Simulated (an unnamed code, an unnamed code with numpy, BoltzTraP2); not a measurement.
## LiBeH3 (invented, perovskite type): Seebeck coefficient, 600 K against p-type doping, fitted and tested on a withheld row

System: LiBeH3 (invented, perovskite type), 1 Li, 1 Be and 3 H in the cell, space group Pm-3m. Cell as run: a = 3.156, b = 3.156, c = 3.156 Å, angles 90.0, 90.0, 90.0°, 5 atoms. From the study “Band extrema and thermoelectric coefficients of LiBeH3 (invented, perovskite type)”.

Method: DFT PBEsol, scalar-relativistic, plane waves, PAW (unnamed code). Settings shared by all rows: cutoff 420 eV. Semilocal functionals usually give gaps that are too small, and light masses that are too light along with them. The structure was built on a prototype and is not known to exist; its stability against other structures was not tested.

Boltzmann transport in rigid bands with a constant relaxation time, without phonon drag. Mean of the diagonal.

The table, with one value held back:

```csv
p-type doping (cm⁻³),"Seebeck coefficient, 600 K (μV/K)"
1.000e17,756.8
1.000e18,558.5
3.000e18,464.2
1.000e19,?
3.000e19,269.8
1.000e20,175.7
3.000e20,104.5
1.000e21,53.3
```

What Seebeck coefficient, 600 K should the row at p-type doping = 1.000e19 cm⁻³ hold? Fit a suitable law to the other rows.

**Law.** For a non-degenerate semiconductor the Seebeck coefficient moves by (k/e) ln 10 = 198 μV/K for each decade of carriers, a straight line in log10 n. Only rows with |S| over 200 μV/K (a picked bound, near the onset of degeneracy) and past any maximum of |S| are used. In symbols, S = c0 + c1 log10 n, with Seebeck coefficient, 600 K in μV/K.

**Fit.** Least squares on 4 rows: the means are 18.2385 for log10 n and 512.325 for the value; the sums about the means are Sxx = 3.18153 and Sxy = -625.64. So c1 = Sxy/Sxx = -196.648 and c0 = 512.325 − c1 × 18.2385 = 4098.88.

```csv
p-type doping (cm⁻³),log10 n,computed,fit,computed − fit
1.000e17,17,756.8,755.86,0.94
1.000e18,18,558.5,559.22,-0.72
3.000e18,18.477,464.2,465.41,-1.21
3.000e19,19.477,269.8,268.77,1.03
```

The slope is -197 μV/K a decade, 99 % of the non-degenerate 198.

**Prediction.** At p-type doping = 1.000e19 cm⁻³, log10 n = 19, so the law predicts 362.57 μV/K. The computed value is 361.5 μV/K, 1.07 below the prediction (0.3 % of it). The row lies between fitted rows, so this is an interpolation. The miss is about equal to the rms residual of the fit, 0.99.

Measured cost of this study's runs, whether or not they are used above (unnamed code, PBEsol, LiBeH3, 5 atoms, cutoff 420 eV), all on 4 threads of Intel Xeon Platinum 8259CL at 2.50GHz (Skylake/Cascade Lake), shared host:

| run | k-mesh | dense mesh | runs | wall time |
| --- | --- | --- | --- | --- |
| SCF | 6×6×6 | – | 1 | 4.4 s |
| cell relaxation | 6×6×6 | – | 1 | 1.8 s |
| cell relaxation | 8×8×8 | – | 2 | 0.84 to 1.4 s each |
| SCF | 8×8×8 | – | 1 | 0.51 s |
| SCF, dense-mesh levels and bands, from a saved state | 8×8×8 | 16×16×16 | 1 | 1.2 s |
| SCF and states at listed k-points, from a saved state | 8×8×8 | – | 1 | 0.9 s |

[Launcher and loader lines and one remark on files are left out of these logs.]

[Logs are printed without paths, hosts, clocks, repeated set-up lines and the standing remarks that a program may print on its own settings, such as how far it seeks lower states.]

[Hosts, paths, dates, database ids (printed as entryN), source tags and the programs' standing remarks are cut or masked in the printed files.]
